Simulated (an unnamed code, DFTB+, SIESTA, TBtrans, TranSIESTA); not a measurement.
# Green-function transport: Ag chain with one bond drawn out by 0.8 Å

Aim: how much does the transmission of Ag chain with one bond drawn out by 0.8 Å hang on the level of theory? The current runs along the third cell vector; the first and last atoms are layers of the leads.

Method: PBE, numerical atomic orbitals (DZP), PseudoDojo norm-conserving files converted to PSML; other levels are named step by step, in the first sound run; inputs show where later runs differ, in SIESTA 5.4.2, TranSIESTA 5.4.2, TBtrans 5.4.2, the unnamed code and DFTB+ 25.1 with libNEGF.

This is a report of a sequence of runs, with most program output left out.

### Step 1. Set-up

The cell holds 10 atoms: 10 Ag. Cell: a = 9.000 Å, b = 9.000 Å, c = 27.400 Å, α = 90.0°, β = 90.0°, γ = 90.0°. Regions: left electrode layer, 3 atoms (3 Ag); scattering region, 4 atoms (4 Ag); right electrode layer, 3 atoms (3 Ag). Vacuum lies along a and b. The structure's axis is c.

Structure file:

```cif
data_structure
_symmetry_space_group_name_H-M 'P 1'
_symmetry_Int_Tables_number 1
_cell_length_a 9.0000
_cell_length_b 9.0000
_cell_length_c 27.4000
_cell_angle_alpha 90.000
_cell_angle_beta 90.000
_cell_angle_gamma 90.000
_cell_volume 2219.40
loop_
_atom_site_label
_atom_site_type_symbol
_atom_site_fract_x
_atom_site_fract_y
_atom_site_fract_z
_atom_site_occupancy
Ag1 Ag 0.50000 0.50000 0.04854 1
Ag2 Ag 0.50000 0.50000 0.14562 1
Ag3 Ag 0.50000 0.50000 0.24270 1
Ag4 Ag 0.50000 0.50000 0.33978 1
Ag5 Ag 0.50000 0.50000 0.43686 1
Ag6 Ag 0.50000 0.50000 0.56314 1
Ag7 Ag 0.50000 0.50000 0.66022 1
Ag8 Ag 0.50000 0.50000 0.75730 1
Ag9 Ag 0.50000 0.50000 0.85438 1
Ag10 Ag 0.50000 0.50000 0.95146 1
```

### Step 2. The electrode

First the electrode alone: a periodic run of one principal layer, saved for the self-energies. Its Fermi level is the reference for all that follows.

ELEC.fdf

```
SystemLabel ELEC
NumberOfAtoms 3
NumberOfSpecies 1
%block ChemicalSpeciesLabel
  1 47 Ag
%endblock ChemicalSpeciesLabel
LatticeConstant 1.0 Ang
%block LatticeVectors
  9.000000 0.000000 0.000000
  0.000000 9.000000 0.000000
  0.000000 0.000000 7.980000
%endblock LatticeVectors
AtomicCoordinatesFormat Ang
%block AtomicCoordinatesAndAtomicSpecies
  4.500000 4.500000 1.330000 1
  4.500000 4.500000 3.990000 1
  4.500000 4.500000 6.650000 1
%endblock AtomicCoordinatesAndAtomicSpecies
XC.Functional GGA
XC.Authors PBE
PAO.BasisSize DZP
PAO.EnergyShift 0.01 Ry
PAO.SplitNorm 0.15
Mesh.Cutoff 300 Ry
ElectronicTemperature 300 K
Spin non-polarized
MaxSCFIterations 200
SCF.MustConverge true
SCF.DM.Tolerance 0.0001
SCF.H.Tolerance 0.001 eV
SCF.Mixer.Method Pulay
SCF.Mixer.Weight 0.1
SCF.Mixer.History 10
WriteMullikenPop 1
%block kgrid.MonkhorstPack
  1 0 0 0.0
  0 1 0 0.0
  0 0 38 0.0
%endblock kgrid.MonkhorstPack
Diag.ParallelOverK true
TS.HS.Save true
TS.DE.Save true
```

Command:

```bash
> OMP_NUM_THREADS=1 siesta ELEC.fdf > dzp.lead.out
```

Hardware: 1 MPI rank of Intel Xeon at 2.70GHz, shared host.

This step gave:

```
free energy                                    : -12644.3608 eV
Fermi energy                                   : -4.135 eV
orbitals                                       : 57
largest coupling past the next principal layer : 0 eV
```

SIESTA lists orbital radii in bohr. The longest on the lead's atoms, 6.90 bohr, is 3.65 Å, so two such orbitals overlap up to 7.30 Å; the nearest atoms of layers two apart are 10.64 Å apart. The projectors of the pseudopotentials let the Hamiltonian reach a little farther than the overlap.

A principal layer may touch only the next one. The stored Hamiltonian has no element past the next layer.

### Step 3. Self-consistent junction, 0 V, case PBE, DZP

This step: PBE, numerical atomic orbitals (DZP), PseudoDojo norm-conserving files converted to PSML; open system by non-equilibrium Green functions (TranSIESTA 5.4.2).

Now the junction itself. A periodic cycle gives a start, then the density is found from Green functions with open boundaries, summed on a complex contour that starts below the deepest valence shell.

DEV.fdf

```
SystemLabel DEV
NumberOfAtoms 10
NumberOfSpecies 1
%block ChemicalSpeciesLabel
  1 47 Ag
%endblock ChemicalSpeciesLabel
LatticeConstant 1.0 Ang
%block LatticeVectors
  9.000000 0.000000 0.000000
  0.000000 9.000000 0.000000
  0.000000 0.000000 27.400000
%endblock LatticeVectors
AtomicCoordinatesFormat Ang
%block AtomicCoordinatesAndAtomicSpecies
  4.500000 4.500000 1.330000 1
  4.500000 4.500000 3.990000 1
  4.500000 4.500000 6.650000 1
  4.500000 4.500000 9.310000 1
  4.500000 4.500000 11.970000 1
  4.500000 4.500000 15.430000 1
  4.500000 4.500000 18.090000 1
  4.500000 4.500000 20.750000 1
  4.500000 4.500000 23.410000 1
  4.500000 4.500000 26.070000 1
%endblock AtomicCoordinatesAndAtomicSpecies
XC.Functional GGA
XC.Authors PBE
PAO.BasisSize DZP
PAO.EnergyShift 0.01 Ry
PAO.SplitNorm 0.15
Mesh.Cutoff 300 Ry
ElectronicTemperature 300 K
Spin non-polarized
MaxSCFIterations 200
SCF.MustConverge true
SCF.DM.Tolerance 0.002
SCF.H.Tolerance 0.03 eV
TS.SCF.DM.Tolerance 0.0001
TS.SCF.H.Tolerance 2.205e-04 Ry
SCF.Mixer.Method Pulay
SCF.Mixer.Weight 0.1
SCF.Mixer.History 10
WriteMullikenPop 1
%block kgrid.MonkhorstPack
  1 0 0 0.0
  0 1 0 0.0
  0 0 6 0.0
%endblock kgrid.MonkhorstPack
%block TS.Elecs
  Left
  Right
%endblock TS.Elecs
%block TS.Elec.Left
  HS ELEC.TSHS
  DM-init bulk
  chemical-potential Left
  semi-inf-direction -A3
  electrode-position 1
  bulk true
  Eta 0.0001 eV
  Out-of-core true
  tbt.Out-of-core false
%endblock TS.Elec.Left
%block TS.Elec.Right
  HS ELEC.TSHS
  DM-init bulk
  chemical-potential Right
  semi-inf-direction +A3
  electrode-position end -1
  bulk true
  Eta 0.0001 eV
  Out-of-core true
  tbt.Out-of-core false
%endblock TS.Elec.Right
%block TS.ChemPots
  Left
  Right
%endblock TS.ChemPots
%block TS.ChemPot.Left
  mu V/2
  contour.eq
    begin
      C-Left
      T-Left
    end
%endblock TS.ChemPot.Left
%block TS.Contour.C-Left
  part circle
  from -110.0 eV + V/2 to -10 kT + V/2
  points 40
  method g-legendre
%endblock TS.Contour.C-Left
%block TS.Contour.T-Left
  part tail
  from prev to inf
  points 10
  method g-fermi
%endblock TS.Contour.T-Left
%block TS.ChemPot.Right
  mu -V/2
  contour.eq
    begin
      C-Right
      T-Right
    end
%endblock TS.ChemPot.Right
%block TS.Contour.C-Right
  part circle
  from -110.0 eV - V/2 to -10 kT - V/2
  points 40
  method g-legendre
%endblock TS.Contour.C-Right
%block TS.Contour.T-Right
  part tail
  from prev to inf
  points 10
  method g-fermi
%endblock TS.Contour.T-Right
TS.Elecs.Neglect.Principal true
TS.Contours.Eq.Pole 2.5 eV
%block TS.Contours.nEq
  neq
%endblock TS.Contours.nEq
%block TS.Contour.nEq.neq
  part line
  from -|V|/2 - 5 kT to |V|/2 + 5 kT
  delta 0.02 eV
  method mid-rule
%endblock TS.Contour.nEq.neq
Diag.ParallelOverK true
SaveElectrostaticPotential true
DM.UseSaveDM true
SolutionMethod transiesta
TS.Voltage 0 eV
TS.SCF.dQ.Converge false
TS.Contours.nEq.Eta 0.005 eV
```

Command:

```bash
> OMP_NUM_THREADS=1 siesta DEV.fdf > dzp.scf0.out
```

Numbers from this step:

```
orbitals                         : 190
excess charge of the open region : -0.0201 e
```

The open region is not held to a fixed charge; it ends 0.020 electron under neutrality, which is small.

### Step 4. T(E) at 0 V, case PBE, DZP

This step: PBE, numerical atomic orbitals (DZP), PseudoDojo norm-conserving files converted to PSML; open system by non-equilibrium Green functions (TBtrans 5.4.2).

T(E) comes from the Green function of the saved Hamiltonian with both leads attached, energy by energy.

TBT.fdf

```
TS.Voltage 0 eV
%block TBT.k
  1 0 0 0.0
  0 1 0 0.0
  0 0 1 0.0
%endblock TBT.k
%block TBT.Contour.line
  from -2.0125 eV to 2.0125 eV
  delta 0.025 eV
  method mid-rule
%endblock TBT.Contour.line
TBT.T.Bulk true
TBT.DOS.Gf true
TBT.T.Eig 3
TBT.Elecs.Eta 0.0001 eV
TBT.DOS.A true
TBT.Current.Orb true
%include DEV.fdf
```

Command:

```bash
> OMP_NUM_THREADS=1 tbtrans TBT.fdf > dzp.tbt0.out
```

This step gave:

```yaml
transmission_at_the_fermi_level: 0.8241
open_channels_of_the_lead: 0.9997
conductance: 0.8238 G₀
thermopower: -0.8928 μV/K
```

One spin; set to 0 where a lead has no channel. Table of transmission by energy, zero at the Fermi level:

energy (eV), transmission and a bar:
```
   -2.000      0.436 ##############
   -1.900      0.448 ##############
   -1.800      0.468 ###############
   -1.725      0.482 ###############
   -1.700      0.480 ###############
   -1.600      0.171 #####
   -1.500      0.111 ####
   -1.400      0.000 
   -1.300      0.000 
   -1.200      0.000 
   -1.100      0.004 
   -1.000      0.165 #####
   -0.900      0.326 ##########
   -0.800      0.462 ###############
   -0.700      0.569 ##################
   -0.600      0.648 #####################
   -0.500      0.705 #######################
   -0.400      0.746 ########################
   -0.300      0.776 #########################
   -0.200      0.797 ##########################
   -0.100      0.813 ##########################
    0.000      0.824 ##########################
    0.100      0.833 ###########################
    0.200      0.839 ###########################
    0.300      0.845 ###########################
    0.400      0.849 ###########################
    0.500      0.854 ###########################
    0.600      0.858 ############################
    0.700      0.861 ############################
    0.800      0.865 ############################
    0.900      0.869 ############################
    1.000      0.874 ############################
    1.100      0.878 ############################
    1.200      0.883 ############################
    1.300      0.889 #############################
    1.400      0.894 #############################
    1.500      0.900 #############################
    1.600      0.906 #############################
    1.700      0.913 #############################
    1.800      0.920 ##############################
    1.900      0.926 ##############################
    2.000      0.934 ##############################
```

Mulliken DOS an atom, one spin over height of the atomic layer and energy from the Fermi level.

Ten even steps from '_' (0.01 states/eV) to '@' (3.11 states/eV), each cell a mean:
```
________
________
________
________
________
________
________
________
________
________
________
________
__....__
__....__
........
::....::
::....::
________
________
==::::==
@@++++@@
++++++++
```
Columns: height of the atomic layer (Å) from 9.31 to 18.1 (not evenly spaced); rows upwards: energy from the Fermi level (eV) from -2 to 2.

One spin. Open channels of the lead against energy, zero at the Fermi level:

```tsv
energy (eV)	open channels of the lead
-2.000	3.00
-1.800	3.00
-1.600	0.999
-1.400	7.3e-8
-1.200	1.5e-8
-1.000	0.999
-0.800	0.999
-0.600	0.999
-0.400	1.000
-0.200	1.000
0.000	1.000
0.200	1.000
0.400	1.000
0.600	1.000
0.800	1.000
1.000	1.000
1.200	1.000
1.400	1.000
1.600	1.000
1.800	1.000
2.000	1.000
```

One spin; device region. The density of states, device by energy, zero at the Fermi level; read off at these points:

energy (eV), density of states, device (states/eV) and a bar:
```
    -2.00        6.2 #################
    -1.90        7.4 ####################
    -1.80        8.9 ########################
    -1.70       10.7 #############################
    -1.68       11.0 ##############################
    -1.60        3.2 #########
    -1.50        3.4 #########
    -1.40        0.0 
    -1.30        0.0 
    -1.20        0.0 
    -1.10        0.6 ##
    -1.00        2.8 ########
    -0.95        2.9 ########
    -0.90        2.9 ########
    -0.80        2.5 #######
    -0.70        2.1 ######
    -0.60        1.7 #####
    -0.50        1.5 ####
    -0.40        1.3 ###
    -0.30        1.1 ###
    -0.20        1.0 ###
    -0.10        0.9 ##
     0.00        0.8 ##
     0.10        0.8 ##
     0.20        0.7 ##
     0.30        0.7 ##
     0.40        0.6 ##
     0.50        0.6 ##
     0.60        0.6 ##
     0.70        0.6 ##
     0.80        0.6 ##
     0.90        0.5 ##
     1.00        0.5 #
     1.10        0.5 #
     1.20        0.5 #
     1.30        0.5 #
     1.40        0.5 #
     1.50        0.5 #
     1.60        0.5 #
     1.70        0.5 #
     1.80        0.5 #
     1.90        0.5 #
     2.00        0.5 #
```

The eigenchannel transmission by energy, zero at the Fermi level:

```tsv
energy (eV)	channel 1	channel 2	channel 3
-2.000	0.228	0.104	0.104
-1.800	0.200	0.134	0.134
-1.600	0.171	5.4e-8	5.4e-8
-1.400	2.6e-9	2.5e-11	2.5e-11
-1.200	2.8e-10	2.5e-12	2.0e-12
-1.000	0.165	1.5e-12	3.1e-13
-0.800	0.462	1.3e-12	4.7e-14
-0.600	0.648	1.2e-12	1.6e-14
-0.400	0.746	1.2e-12	0
-0.200	0.797	1.1e-12	0
0.000	0.824	1.1e-12	0
0.200	0.839	1.1e-12	0
0.400	0.849	1.1e-12	0
0.600	0.858	1.0e-12	0
0.800	0.865	1.0e-12	0
1.000	0.874	9.9e-13	0
1.200	0.883	9.7e-13	0
1.400	0.894	9.4e-13	0
1.600	0.906	9.2e-13	0
1.800	0.920	9.0e-13	0
2.000	0.934	8.7e-13	1.3e-14
```

The conductance is 0.824 G0. At the Fermi level one eigenchannel carries it, with T = 0.82. By hand: With G0 = 2e²/h = 77.48 µS, G = 0.824 × 77.48 µS = 63.8 µS, a resistance of 15.7 kΩ. Mott's formula S = −(π²k²T/3e) d ln T/dE has the factor 7.33 µV/K × eV at 300 K; T(−0.05 eV) = 0.8188 and T(+0.05 eV) = 0.8287 give a slope of 0.120 per eV and S ≈ -0.882 µV/K, against -0.893 from the full integral. The shot noise follows from the channels: F = ΣT(1 − T)/ΣT = 0.145 / 0.824 = 0.18.

### Step 5. The same cell by plane waves

This step: PBE, plane waves with PAW; transmission by layers (unnamed code).

Plane waves have no basis tied to the atoms, so this run checks the orbital bases from outside. It uses PAW potentials and a periodic cell whose end atoms stand for the leads. Level: PBE, plane waves with PAW; transmission by layers.

input.yaml

```yaml
crystal:
  lattice:
    - [9.0, 0.0, 0.0]
    - [0.0, 9.0, 0.0]
    - [0.0, 0.0, 27.4]
  atoms:
    - { symbol: Ag, position: [0.5, 0.5, 0.048540146] }
    - { symbol: Ag, position: [0.5, 0.5, 0.145620438] }
    - { symbol: Ag, position: [0.5, 0.5, 0.2427007299] }
    - { symbol: Ag, position: [0.5, 0.5, 0.3397810219] }
    - { symbol: Ag, position: [0.5, 0.5, 0.4368613139] }
    - { symbol: Ag, position: [0.5, 0.5, 0.5631386861] }
    - { symbol: Ag, position: [0.5, 0.5, 0.6602189781] }
    - { symbol: Ag, position: [0.5, 0.5, 0.7572992701] }
    - { symbol: Ag, position: [0.5, 0.5, 0.854379562] }
    - { symbol: Ag, position: [0.5, 0.5, 0.951459854] }
kpoints:
  mp_grid: { grid: [1, 1, 3] }
hamiltonian:
  xc: pbe
scf:
  occupations: { method: fermi_dirac, width: 0.05 }
output:
  transmission:
    leads: [[0, 1]]
    e_range: [-2.0, 2.0]
    de: 0.05
    kmesh: [1, 1]
    reduced_basis: true
  write_potential: true
  write_density: true
  volumetric_format: npy
```

Command:

```bash
> dft run input.yaml --threads 1 --pin off --max-ram 4096MiB --backend cpu --events-out ev --progress --plain --runs-dir out
```

The job ended after 3.8 min (1 thread; peak memory 2 GiB).

This step gave:

```
free energy                     : -75891.5443 eV
transmission at the Fermi level : 0.8402
```

One spin. The transmission by energy, zero at the Fermi level:

```tsv
energy (eV)	transmission
-2.000	0.224
-1.800	0.0407
-1.600	0
-1.400	0
-1.200	0
-1.000	0.304
-0.800	0.609
-0.600	0.700
-0.400	0.769
-0.200	0.823
0.000	0.840
0.200	0.833
0.400	0.821
0.600	0.817
0.800	0.824
1.000	0.840
1.200	0.859
1.400	0.878
1.600	0.895
1.800	0.909
2.000	0.921
```

One spin. The open channels of the lead by energy, zero at the Fermi level:

```tsv
energy (eV)	open channels of the lead
-2.00	3
-1.90	1
-1.80	1
-1.70	0
-1.55	0
-1.45	0
-1.35	0
-1.25	0
-1.15	0
-1.05	1
-0.90	1
-0.80	1
-0.70	1
-0.60	1
-0.50	1
-0.40	1
-0.25	1
-0.15	1
-0.05	1
0.00	1
0.05	1
0.15	1
0.25	1
0.40	1
0.50	1
0.60	1
0.70	1
0.80	1
0.90	1
1.05	1
1.15	1
1.25	1
1.35	1
1.45	1
1.55	1
1.70	1
1.80	1
1.90	1
2.00	1
```

The transmission at the Fermi level is 0.840.

The transmission at the Fermi level comes to 0.840.

### Step 6. The open system under bias, bias 0.5 V

This step: PBE, numerical atomic orbitals (DZP), PseudoDojo norm-conserving files converted to PSML; open system by non-equilibrium Green functions (TranSIESTA 5.4.2).

The lower lead's level is set to +0.25 eV and the upper one's to -0.25 eV. The run starts from the density of the voltage before, since a large jump in bias often fails to converge.

DEV.fdf, as its differences from that of step 3:

```diff
@@ -33,3 +33,3 @@
 Spin non-polarized
-MaxSCFIterations 200
+MaxSCFIterations 120
 SCF.MustConverge true
@@ -38,6 +38,6 @@
 TS.SCF.DM.Tolerance 0.0001
-TS.SCF.H.Tolerance 2.205e-04 Ry
+TS.SCF.H.Tolerance 3.675e-04 Ry
 SCF.Mixer.Method Pulay
 SCF.Mixer.Weight 0.1
-SCF.Mixer.History 10
+SCF.Mixer.History 4
 WriteMullikenPop 1
@@ -133,3 +133,3 @@
 SolutionMethod transiesta
-TS.Voltage 0 eV
+TS.Voltage 0.5 eV
 TS.SCF.dQ.Converge false
```

Command:

```bash
> OMP_NUM_THREADS=1 siesta DEV.fdf > dzp.scf0.5.out
```

This step gave:

- excess charge of the open region: -0.0243 e

Electrostatic, mean over the points within 1.5 Å of the atoms' projections. The potential energy less that at 0 V, bias 0.5 V by z:

z (Å), potential energy less that at 0 V, bias 0.5 V (eV) and a bar from the least value:
```
        0      0.250 ##############################
        1      0.236 #############################
        2      0.223 ############################
        3      0.209 ############################
        4      0.197 ###########################
        5      0.187 ##########################
        6      0.186 ##########################
        7      0.193 ###########################
        8      0.136 #######################
        9      0.042 #################
       10      0.023 ################
       11      0.052 ##################
       12      0.057 ##################
       13      0.023 ################
       14     -0.056 ############
       15     -0.109 ########
       16     -0.096 #########
       17     -0.054 ############
       18     -0.056 ############
       19     -0.125 #######
       20     -0.200 ###
       21     -0.208 ##
       22     -0.198 ###
       23     -0.201 ###
       24     -0.210 ##
       25     -0.221 ##
       26     -0.233 #
       27     -0.246
```

The open region is not held to a fixed charge; it ends 0.024 electron under neutrality, which is small. Over a third of the bias falls in the electrode layers or within 2 Å of them; a longer scattering region was not tried.

[end of part 1 of 3]

[Logs are printed without paths, hosts, clocks, repeated set-up lines and the standing remarks that a program may print on its own settings, such as how far it seeks lower states.]

[Hosts, paths, dates, database ids (printed as entryN), source tags and the programs' standing remarks are cut or masked in the printed files.]
